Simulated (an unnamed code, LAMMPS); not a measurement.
# Structural relaxation of ionic liquid EMIM+ TFSI- with water on MgO(100), from a frame at 350 K (162 atoms), part 2 of 3

Aim: bring ionic liquid EMIM+ TFSI- with water on MgO(100), from a frame at 350 K (162 atoms) to a nearby minimum of the energy and see what moves.

unnamed code; Kohn-Sham DFT, RPBE+D4, PAW (set soft_2), plane waves.

The cell: 24 Mg, 40 O, 24 C, 9 N, 41 H, 6 S and 18 F. The network of contacts between molecules at the start is that of the classical potential that made the cell. Sampling is at Γ alone, for a cell whose shortest periodic width is 8 Å.

So far. Step 3 (Single point at the start): The r.m.s. force component of 0.95 eV/Å and the pressure of 1.5 GPa set the starting point.

## (4) Relaxation

With the cell held, the atoms are moved downhill towards a nearby minimum.

Contents of input.yaml:

```yaml
crystal:
  lattice:
    - [8.42, 0.0, 0.0]
    - [0.0, 8.42, 0.0]
    - [0.0, 0.0, 26.48848]
  atoms:
    [... the 162 atom lines of step 3 ...]
kpoints:
  mp_grid: { grid: [1, 1, 1] }
hamiltonian:
  xc: rpbe
  dispersion: d4
scf:
  occupations: { method: fixed }
output:
  forces: true
relax:
  f_tol: 0.03
  max_steps: 200
```

The run is started by

```bash
> dft run input.yaml --threads 4 --pin off --max-ram 8192MiB --backend cpu --events-out ev --progress --plain --runs-dir out
```

Numbers of over 12 decimals in the logs are rounded to 6 here.

Log:

```text
[...]
Crystal: 162 atoms, lattice volume = 1877.938 Å³
Basis set: ecut = 420 eV, 36669 PW (Γ), exchange–correlation on 120×120×360 points (8 copies of the dense FFT grid, shifted against one another)
Bands: 574, of which v1, the nominal top of the filled ones, is band 412 counted from 1 (411 counted from 0)
Symmetry: 1 space group operations
[...]
k-points: 1
[...]
SCF iter   1: F=—  HF=-99275.634902 eV  |F-HF|=—  |Δ(HF+E_count)|=         —  Δρ=7.32e-3  dr2=1.51e0  ethr=1.77e-3  ⟨swp⟩=4.0  Hψ=1846  notcnv=0  defer=159
[...]
SCF iter   3: F=—  HF=-99275.195069 eV  |F-HF|=—  |Δ(HF+E_count)|=   6.07e-2  Δρ=1.60e-3  dr2=9.67e-2  ethr=4.20e-5  ⟨swp⟩=3.0  Hψ=696  notcnv=0  defer=128
automatic band count: iteration 3 solves 542 bands in place of 574: the levels show a gap, and the empty bands left out lie too high to hold charge; the band table lists the bands solved (type scf.n_extra_bands for more)
SCF iter   4: F=—  HF=-99275.164947 eV  |F-HF|=—  |Δ(HF+E_count)|=   3.01e-2  Δρ=6.09e-4  dr2=1.10e-2  ethr=1.17e-5  ⟨swp⟩=2.0  Hψ=871  notcnv=0  defer=127
[...]
SCF iter   8: F=-99275.151741 eV  HF=-99275.151747 eV  |F-HF|=5.39e-6  |Δ(HF+E_count)|=   1.13e-5  Δρ=2.71e-5  dr2=1.37e-5  ethr=2.73e-9  ⟨swp⟩=5.0  Hψ=1666  notcnv=0
SCF 1 converged in 8 iterations: F = -99275.151741 eV  dr2 = 1.37e-5
[...]
relax step   1: F+E_penalty+E_count = -99275.15174133 eV  Δ(F+E_penalty+E_count) = +0.000e0 eV  max|allowed force component| = 5.471e0 eV/Å  Δτ_max = 0.0000 Å  (8 SCF iters, dr2 threshold 2.25e-5 eV, accepted)
[... from here on, the SCF cycles and remarks between the steps are left out ...]
relax step   2: F+E_penalty+E_count = -99279.91963224 eV  Δ(F+E_penalty+E_count) = -4.768e0 eV  max|allowed force component| = 2.660e0 eV/Å  Δτ_max = 0.1950 Å  (7 SCF iters, dr2 threshold 1.00e-4 eV, accepted)
relax step   3: F+E_penalty+E_count = -99281.86597436 eV  Δ(F+E_penalty+E_count) = -1.946e0 eV  max|allowed force component| = 1.655e0 eV/Å  Δτ_max = 0.1996 Å  (7 SCF iters, dr2 threshold 1.00e-4 eV, accepted)
relax step   4: F+E_penalty+E_count = -99282.64456613 eV  Δ(F+E_penalty+E_count) = -7.786e-1 eV  max|allowed force component| = 8.880e-1 eV/Å  Δτ_max = 0.1930 Å  (7 SCF iters, dr2 threshold 1.00e-4 eV, accepted)
relax step   5: F+E_penalty+E_count = -99283.10851404 eV  Δ(F+E_penalty+E_count) = -4.639e-1 eV  max|allowed force component| = 6.227e-1 eV/Å  Δτ_max = 0.1952 Å  (7 SCF iters, dr2 threshold 1.00e-4 eV, accepted)
relax step   6: F+E_penalty+E_count = -99283.31047797 eV  Δ(F+E_penalty+E_count) = -2.020e-1 eV  max|allowed force component| = 1.286e0 eV/Å  Δτ_max = 0.1904 Å  (7 SCF iters, dr2 threshold 1.00e-4 eV, accepted)
relax step   7: F+E_penalty+E_count = -99283.55692621 eV  Δ(F+E_penalty+E_count) = -2.464e-1 eV  max|allowed force component| = 8.839e-1 eV/Å  Δτ_max = 0.2000 Å  (7 SCF iters, dr2 threshold 1.00e-4 eV, accepted)
relax step   8: F+E_penalty+E_count = -99283.72989610 eV  Δ(F+E_penalty+E_count) = -1.730e-1 eV  max|allowed force component| = 4.310e-1 eV/Å  Δτ_max = 0.1937 Å  (7 SCF iters, dr2 threshold 1.00e-4 eV, accepted)
relax step   9: F+E_penalty+E_count = -99283.82513800 eV  Δ(F+E_penalty+E_count) = -9.524e-2 eV  max|allowed force component| = 4.220e-1 eV/Å  Δτ_max = 0.1906 Å  (7 SCF iters, dr2 threshold 4.42e-5 eV, accepted)
relax step  10: F+E_penalty+E_count = -99283.87408676 eV  Δ(F+E_penalty+E_count) = -4.895e-2 eV  max|allowed force component| = 1.732e0 eV/Å  Δτ_max = 0.1944 Å  (7 SCF iters, dr2 threshold 4.23e-5 eV, accepted)
relax step  11: F+E_penalty+E_count = -99283.96054531 eV  Δ(F+E_penalty+E_count) = -8.646e-2 eV  max|allowed force component| = 8.823e-1 eV/Å  Δτ_max = 0.1923 Å  (7 SCF iters, dr2 threshold 1.00e-4 eV, accepted)
relax step  12: F+E_penalty+E_count = -99284.02013122 eV  Δ(F+E_penalty+E_count) = -5.959e-2 eV  max|allowed force component| = 3.451e-1 eV/Å  Δτ_max = 0.1949 Å  (7 SCF iters, dr2 threshold 1.00e-4 eV, accepted)
relax step  13: F+E_penalty+E_count = -99284.04464526 eV  Δ(F+E_penalty+E_count) = -2.451e-2 eV  max|allowed force component| = 7.002e-1 eV/Å  Δτ_max = 0.1951 Å  (8 SCF iters, dr2 threshold 1.82e-5 eV, accepted)
relax step  14: F+E_penalty+E_count = -99284.08052277 eV  Δ(F+E_penalty+E_count) = -3.588e-2 eV  max|allowed force component| = 7.960e-1 eV/Å  Δτ_max = 0.0743 Å  (6 SCF iters, dr2 threshold 7.50e-5 eV, accepted)
relax step  15: F+E_penalty+E_count = -99284.13518229 eV  Δ(F+E_penalty+E_count) = -5.466e-2 eV  max|allowed force component| = 1.767e-1 eV/Å  Δτ_max = 0.2000 Å  (7 SCF iters, dr2 threshold 1.00e-4 eV, accepted)
relax step  16: F+E_penalty+E_count = -99284.16283442 eV  Δ(F+E_penalty+E_count) = -2.765e-2 eV  max|allowed force component| = 3.166e-1 eV/Å  Δτ_max = 0.1765 Å  (9 SCF iters, dr2 threshold 1.95e-6 eV, accepted)
relax step  17: F+E_penalty+E_count = -99284.18860841 eV  Δ(F+E_penalty+E_count) = -2.577e-2 eV  max|allowed force component| = 2.347e-1 eV/Å  Δτ_max = 0.0402 Å  (7 SCF iters, dr2 threshold 6.26e-6 eV, accepted)
relax step  18: F+E_penalty+E_count = -99284.21230344 eV  Δ(F+E_penalty+E_count) = -2.370e-2 eV  max|allowed force component| = 1.136e-1 eV/Å  Δτ_max = 0.2000 Å  (7 SCF iters, dr2 threshold 3.03e-5 eV, accepted)
relax step  19: F+E_penalty+E_count = -99284.22893909 eV  Δ(F+E_penalty+E_count) = -1.664e-2 eV  max|allowed force component| = 1.328e-1 eV/Å  Δτ_max = 0.0912 Å  (8 SCF iters, dr2 threshold 3.02e-6 eV, accepted)
relax step  20: F+E_penalty+E_count = -99284.24036668 eV  Δ(F+E_penalty+E_count) = -1.143e-2 eV  max|allowed force component| = 1.927e-1 eV/Å  Δτ_max = 0.1028 Å  (8 SCF iters, dr2 threshold 4.13e-6 eV, accepted)
relax step  21: F+E_penalty+E_count = -99284.24852646 eV  Δ(F+E_penalty+E_count) = -8.160e-3 eV  max|allowed force component| = 2.303e-1 eV/Å  Δτ_max = 0.0492 Å  (6 SCF iters, dr2 threshold 3.71e-5 eV, accepted)
relax step  22: F+E_penalty+E_count = -99284.26355013 eV  Δ(F+E_penalty+E_count) = -1.502e-2 eV  max|allowed force component| = 4.038e-1 eV/Å  Δτ_max = 0.1017 Å  (7 SCF iters, dr2 threshold 5.31e-5 eV, accepted)
relax step  23: F+E_penalty+E_count = -99284.27879110 eV  Δ(F+E_penalty+E_count) = -1.524e-2 eV  max|allowed force component| = 5.463e-1 eV/Å  Δτ_max = 0.1611 Å  (7 SCF iters, dr2 threshold 1.00e-4 eV, accepted)
relax step  24: F+E_penalty+E_count = -99284.29347717 eV  Δ(F+E_penalty+E_count) = -1.469e-2 eV  max|allowed force component| = 5.241e-1 eV/Å  Δτ_max = 0.1196 Å  (7 SCF iters, dr2 threshold 1.00e-4 eV, accepted)
[...]
relax step  28: F+E_penalty+E_count = -99284.38965354 eV  Δ(F+E_penalty+E_count) = -2.182e-2 eV  max|allowed force component| = 6.956e-1 eV/Å  Δτ_max = 0.1909 Å  (7 SCF iters, dr2 threshold 1.00e-4 eV, accepted)
relax step  29: F+E_penalty+E_count = -99284.39940341 eV  Δ(F+E_penalty+E_count) = -9.750e-3 eV  max|allowed force component| = 8.822e-1 eV/Å  Δτ_max = 0.1183 Å  (7 SCF iters, dr2 threshold 1.00e-4 eV, accepted)
relax step  30: F+E_penalty+E_count = -99284.42304482 eV  Δ(F+E_penalty+E_count) = -2.364e-2 eV  max|allowed force component| = 5.014e-1 eV/Å  Δτ_max = 0.0448 Å  (6 SCF iters, dr2 threshold 1.00e-4 eV, accepted)
relax step  31: F+E_penalty+E_count = -99284.44095811 eV  Δ(F+E_penalty+E_count) = -1.791e-2 eV  max|allowed force component| = 1.519e-1 eV/Å  Δτ_max = 0.0795 Å  (6 SCF iters, dr2 threshold 8.12e-5 eV, accepted)
relax step  32: F+E_penalty+E_count = -99284.44991406 eV  Δ(F+E_penalty+E_count) = -8.956e-3 eV  max|allowed force component| = 1.948e-1 eV/Å  Δτ_max = 0.1259 Å  (9 SCF iters, dr2 threshold 2.11e-6 eV, accepted)
relax step  33: F+E_penalty+E_count = -99284.45533109 eV  Δ(F+E_penalty+E_count) = -5.417e-3 eV  max|allowed force component| = 1.805e-1 eV/Å  Δτ_max = 0.1024 Å  (8 SCF iters, dr2 threshold 3.48e-6 eV, accepted)
relax step  34: F+E_penalty+E_count = -99284.45954400 eV  Δ(F+E_penalty+E_count) = -4.213e-3 eV  max|allowed force component| = 5.949e-2 eV/Å  Δτ_max = 0.0624 Å  (6 SCF iters, dr2 threshold 2.79e-5 eV, accepted)
relax step  35: F+E_penalty+E_count = -99284.46235726 eV  Δ(F+E_penalty+E_count) = -2.813e-3 eV  max|allowed force component| = 5.505e-2 eV/Å  Δτ_max = 0.0635 Å  (10 SCF iters, accepted)
relax step  36: F+E_penalty+E_count = -99284.46408007 eV  Δ(F+E_penalty+E_count) = -1.723e-3 eV  max|allowed force component| = 8.393e-2 eV/Å  Δτ_max = 0.0279 Å  (9 SCF iters, accepted)
relax step  37: F+E_penalty+E_count = -99284.46546536 eV  Δ(F+E_penalty+E_count) = -1.385e-3 eV  max|allowed force component| = 4.843e-2 eV/Å  Δτ_max = 0.0329 Å  (7 SCF iters, dr2 threshold 6.03e-6 eV, accepted)
relax step  38: F+E_penalty+E_count = -99284.46628359 eV  Δ(F+E_penalty+E_count) = -8.182e-4 eV  max|allowed force component| = 3.372e-2 eV/Å  Δτ_max = 0.0353 Å  (9 SCF iters, accepted)
relax step  39: F+E_penalty+E_count = -99284.46659487 eV  Δ(F+E_penalty+E_count) = -3.113e-4 eV  max|allowed force component| = 2.740e-2 eV/Å  Δτ_max = 0.0271 Å  (8 SCF iters, accepted)
SCF converged after 8 iterations
Free energy (F): -99284.466595 eV
[...]
Internal energy: -99284.466595 eV  (E = F + TS)
E sigma→0 (E₀):  -99284.466595 eV
Fermi energy:    3.047824 eV
[...]
--- Forces (eV/Å), atoms counted from 1 ---
  atom   1  Mg    -0.00058870    -0.00039677    -0.00160411
  atom   2  O     -0.00103908     0.00576456    -0.00253984
  atom   3  Mg     0.00037578    -0.00165958     0.00047189
  atom   4  O     -0.00016981     0.00038896    -0.00120151
  atom   5  Mg    -0.00086794     0.00082708     0.00130986
  atom   6  O      0.00103563     0.00200272    -0.00108563
  atom   7  Mg    -0.00065391    -0.00064918    -0.00234379
  atom   8  O      0.00344840     0.00041243     0.00119146
  atom   9  Mg    -0.00169059     0.00285232    -0.00051037
  atom  10  O     -0.00070069     0.00015357     0.00023722
  atom  11  Mg    -0.00182182    -0.00067843     0.00015476
  atom  12  O      0.00195098    -0.00027800    -0.00058613
  atom  13  Mg    -0.00018276     0.00037657     0.00053665
  atom  14  O     -0.00110911    -0.00266589     0.00144866
[...]
atom 161  H     -0.00371198    -0.00139172    -0.00276887
  atom 162  H     -0.00407352     0.00333725    -0.00228037
  max |Σ_I F_I| component: 9.71e-5 eV/Å
--- Relaxed structure (39 steps of the walk, 39 accepted, 0 SCFs on fresh bases) ---
  F+E_penalty+E_count = -99284.46659487 eV   max|allowed force component| = 2.740e-2 eV/Å
  atoms:
    - { symbol: Mg, position: [-0.035060, -0.047064, -0.00967542] }
    - { symbol: O, position: [0.215342, -0.048604, -0.00810314] }
    - { symbol: Mg, position: [-0.036610, 0.201945, 0.072578] }
    - { symbol: O, position: [0.214719, 0.203875, 0.071696] }
[...]
- { symbol: H, position: [0.886628, 0.611282, 0.241683] }
```

Elapsed: 8.8 min, on 4 threads of Intel Xeon Platinum 8559C (Emerald Rapids), shared host; peak memory 2.8 GiB; 33 min of CPU time.

The steps of the relaxation (22 of 39):

```csv
step,energy less that of the first step (eV),largest force component (eV/Å)
1,0.0000,5.4713
3,-6.7142,1.6553
5,-7.9568,0.6227
6,-8.1587,1.2864
8,-8.5782,0.4310
10,-8.7223,1.7324
12,-8.8684,0.3451
14,-8.9288,0.7960
15,-8.9834,0.1767
17,-9.0369,0.2347
19,-9.0772,0.1328
21,-9.0968,0.2303
23,-9.1271,0.5463
25,-9.1622,0.6005
26,-9.1937,0.7320
28,-9.2379,0.6956
30,-9.2713,0.5014
32,-9.2982,0.1948
34,-9.3078,0.0595
35,-9.3106,0.0551
37,-9.3137,0.0484
39,-9.3149,0.0274
```

The atoms that moved most (Å):

```csv
atom,dx,dy,dz,length
F134,1.329,1.562,1.839,2.754
F135,1.443,1.588,0.879,2.319
O130,0.482,0.587,2.016,2.155
C132,1.160,1.260,1.206,2.095
H82,1.326,-1.091,-1.199,2.094
O131,0.890,0.976,1.318,1.865
F133,1.063,1.157,0.999,1.862
F143,-0.128,-0.086,-1.825,1.831
```

The relaxation changed the energy by -57.5 meV/atom, and atoms moved by 0.99 Å r.m.s., 2.8 Å at most.

## (5) Structure statistics after relaxation

Bonds before and after, by the cutoffs listed below:

```csv
pair,bonds before,bonds after,mean before (Å),mean after (Å),spread before (Å),spread after (Å)
H-O,8,8,1.000,0.988,0.000,0.023
H-C,33,33,1.092,1.091,0.030,0.007
O-Mg,131,133,2.115,2.124,0.068,0.065
O-S,12,12,1.459,1.456,0.019,0.003
C-C,6,6,1.438,1.446,0.087,0.079
C-F,18,18,1.358,1.350,0.033,0.005
C-N,18,18,1.382,1.399,0.046,0.053
C-S,6,6,1.832,1.893,0.035,0.015
N-S,6,6,1.565,1.603,0.027,0.007
```

Density 1.96 g/cm³, 11.59 Å³ an atom.

Pair distribution functions g(r), in bins of 0.2 Å:

```csv
r (Å),total,H-H,H-O,H-C,H-Mg,H-F,H-N
0.90,0.36,0.00,2.88,0.00,0.00,0.00,0.00
1.10,1.74,0.00,0.86,21.70,0.00,0.00,0.00
1.30,1.03,0.00,0.00,0.00,0.00,0.00,0.00
1.50,0.69,1.15,0.18,0.00,0.00,0.00,0.00
1.70,0.49,5.99,0.16,0.00,0.00,0.00,0.00
1.90,0.14,0.27,0.25,0.00,0.00,0.00,0.00
2.10,2.45,0.22,0.41,2.42,0.32,0.00,12.15
2.30,0.37,0.17,0.58,0.92,0.00,0.00,0.00
2.50,0.68,2.70,0.60,0.46,0.36,1.00,0.00
2.70,0.86,2.19,1.01,0.72,0.41,1.52,1.32
2.90,1.61,1.50,0.38,1.93,0.73,1.19,0.75
3.10,1.13,1.51,0.76,0.70,0.16,0.95,0.42
3.30,0.74,0.81,0.54,2.31,0.29,1.03,1.51
3.50,0.72,1.09,0.71,1.11,0.69,0.81,0.52
3.70,1.21,0.91,0.84,1.17,0.38,0.52,0.00
3.90,0.71,1.04,0.86,0.99,0.35,1.27,1.34
4.10,0.79,1.00,0.78,1.76,0.27,1.21,1.91
4.30,0.99,1.50,0.78,1.03,0.65,1.97,1.66
4.50,0.79,1.01,0.52,1.24,0.75,1.05,1.60
4.70,1.67,0.73,1.06,0.86,0.58,1.56,1.49
4.90,0.83,0.85,0.80,1.01,0.51,1.60,0.50
5.10,1.38,1.10,0.70,1.35,0.79,1.52,1.02
5.30,1.00,1.04,0.86,1.32,0.57,1.12,1.22
5.50,0.77,0.87,0.93,1.30,0.53,1.38,1.07
5.70,0.81,0.85,0.93,0.66,0.85,1.41,1.01
5.90,0.97,0.84,0.77,0.98,0.68,1.20,1.16
6.10,0.92,1.44,1.04,0.90,0.65,1.11,1.25
6.30,1.26,1.07,0.90,0.84,0.92,1.21,0.82
```

Bonds by pair of elements; cutoffs follow the first minimum of g(r), held within bounds set by covalent radii, and pairs that aren't listed don't count as bonded (cutoffs were set anew for this text, so counts can differ from the run's own analysis):

```csv
pair A-B,cutoff (Å),bonds,mean length (Å),spread (Å),shortest (Å),B about A,A about B
H-O,1.21,8,0.988,0.023,0.973,0.195,0.2
H-C,1.34,33,1.09,0.007,1.08,0.805,1.38
O-Mg,2.75,133,2.12,0.065,2.04,3.33,5.54
O-S,1.88,12,1.46,0.003,1.45,0.3,2
C-C,1.85,6,1.45,0.079,1.37,0.5,0.5
C-F,1.62,18,1.35,0.005,1.34,0.75,1
C-N,1.79,18,1.40,0.053,1.34,0.75,2
C-S,2.21,6,1.89,0.015,1.88,0.25,1
N-S,2.02,6,1.60,0.007,1.59,0.667,1
```

How many atoms have how many bonded neighbours:

```csv
element,mean,1,2,3,4,5,6
C,3.62,0,0,9,15,0,0
F,1,18,0,0,0,0,0
H,1,41,0,0,0,0,0
Mg,5.54,0,0,0,0,11,13
N,2.67,0,3,6,0,0,0
O,3.83,10,3,3,0,16,8
S,4,0,0,0,6,0,0
```

Bond angles (no mean is given where the spread exceeds 20°):

```csv
angle,count,mean (°),spread (°)
O-Mg-O,305,-,-
Mg-O-Mg,280,-,-
H-C-N,27,115,8
H-C-H,21,109,1
C-C-H,21,117,9.3
```

Bond length by coordination (bonds to H left out):

```csv
element,coordination,atoms,mean bond length (Å)
C,3,9,1.36
C,4,15,1.49
Mg,5,11,2.10
Mg,6,13,2.14
N,2,3,1.60
N,3,6,1.40
O,1,10,1.46
O,2,2,1.96
O,3,3,2.36
O,5,16,2.12
O,6,8,2.11
```

Rings of the network by King's shortest-path rule, up to 12 atoms, one path for each pair of neighbours; H, halogens, alkali and alkaline-earth atoms are left out, and the last column divides by all other atoms, bonded or not:

```csv
ring size (atoms),rings,per network atom
5,3,0.038
```

Counting bonds as in the table, 62 % of C atoms have 4, all F atoms have 1, all H atoms have 1 and 54 % of Mg atoms have 6 bonded neighbours. All rings counted have 5 atoms.

(Continued in part 3 of 3.)

[Logs are printed without paths, hosts, clocks, repeated set-up lines and the standing remarks that a program may print on its own settings, such as how far it seeks lower states.]

[Hosts, paths, dates, database ids (printed as entryN), source tags and the programs' standing remarks are cut or masked in the printed files.]
